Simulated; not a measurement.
Records of electronic-structure calculations.

```
Simulated STM of Pb(533)
1.0
     3.50018    0.00000    0.00000
    -1.75009   11.47610    0.00000
     0.00000    0.00000   24.54868
Pb
11
Direct
  0.11628 0.23256 0.34625
  0.48837 0.97674 0.37700
  0.86047 0.72093 0.40775
  0.22904 0.46249 0.43571
  0.60060 0.20759 0.46768
  0.97370 0.94929 0.49848
  0.34637 0.68980 0.52760
  0.72215 0.43446 0.55997
  0.08828 0.17361 0.58854
  0.45818 0.91937 0.62126
  0.83440 0.67363 0.64455
# method: plane-wave DFT, PBE-D3(BJ), built-in PAW; Tersoff-Hamann images (and 3 further levels or steps)
# program: unnamed code
# settings of one run: cutoff 420 eV, 18×6×1 k-mesh, Fermi-Dirac occupations, smearing width 0.05 eV, surface Pb(533), biases (-0.2, -0.7, -1.5, 0.2, 0.7, 1.5) V, heights (3.5) Å
# cost: 6 runs, 9 min in all on 4 threads of Intel Xeon 6975P-C (Granite Rapids), shared host (the runs of this entry)
# notes: The program’s warnings: xc potential rough in thin density. The in-plane cell was held at the value typed in, not relaxed. Spin-orbit coupling is left out, which matters for the bands of elements this heavy.
# work function: 3.80 eV
# filled states, sample bias -0.2 V, setpoint the mean density at 3.5 Å: corrugation 1.7 Å, highest 0.7 Å off the nearest upper atom (Pb)
# filled states, sample bias -0.7 V, setpoint the mean density at 3.5 Å: corrugation 1.7 Å, highest 0.7 Å off the nearest upper atom (Pb)
# filled states, sample bias -1.5 V, setpoint the mean density at 3.5 Å: corrugation 1.6 Å, highest over Pb
# empty states, sample bias +0.2 V, setpoint the mean density at 3.5 Å: corrugation 1.4 Å, highest over Pb
# empty states, sample bias +0.7 V, setpoint the mean density at 3.5 Å: corrugation 1.7 Å, highest over Pb
# empty states, sample bias +1.5 V, setpoint the mean density at 3.5 Å: corrugation 1.7 Å, highest over Pb
```

[Logs are printed without paths, hosts, clocks, repeated set-up lines and the standing remarks that a program may print on its own settings, such as how far it seeks lower states.]

[Hosts, paths, dates, database ids (printed as entryN), source tags and the programs' standing remarks are cut or masked in the printed files.]
